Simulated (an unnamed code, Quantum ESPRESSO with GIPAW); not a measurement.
# What 25Mg NMR sees in a model borate glass

The model is a borate glass of 37 atoms, B14MgO22, relaxed by DFT.

```tsv
atom	surroundings	mean bond (Å)
Mg15	Mg[6]	2.151
```

Q: Estimate the NMR parameters of these atoms (PBE; GIPAW shieldings, PAW field gradients).

σ_iso holds no macroscopic shape term. C_Q is for 25Mg.

```tsv
atom	σ_iso (ppm)	span (ppm)	C_Q (MHz)	η_Q
Mg15	570.4	43.7	9.92	0.94
```

The shares of structural units belong to this one small cell, cooled at 20 K/ps, and are not those of a real glass; strain and the lack of motion tend to raise C_Q of tetrahedral and modifier sites. The k mesh (2×2×2, shifted) is coarse and was not converged for this cell.

Source: calculation with the unnamed code and Quantum ESPRESSO with GIPAW.

Measured cost of this study's runs, whether or not they are used above (PBE, MgB14O22, 37 atoms, k-mesh 2×2×2), on shared hosts:

| program | run | cutoff | hardware | wall time |
| --- | --- | --- | --- | --- |
| unnamed code | SCF and fields at the nuclei | 420 eV | 4 threads of Arm Neoverse V1 | 14 s |

Each time is that of one step. Some steps read the files of earlier runs, which need not all be listed here.

[Logs are printed without paths, hosts, clocks, repeated set-up lines and the standing remarks that a program may print on its own settings, such as how far it seeks lower states.]

[Hosts, paths, dates, database ids (printed as entryN), source tags and the programs' standing remarks are cut or masked in the printed files.]

[Where a shifted k mesh is named, it is that of the shielding runs; field gradients and relaxations by the unnamed code can have run on the unshifted mesh.]

[This study's Quantum ESPRESSO runs used a patched development version (8.0dev).]
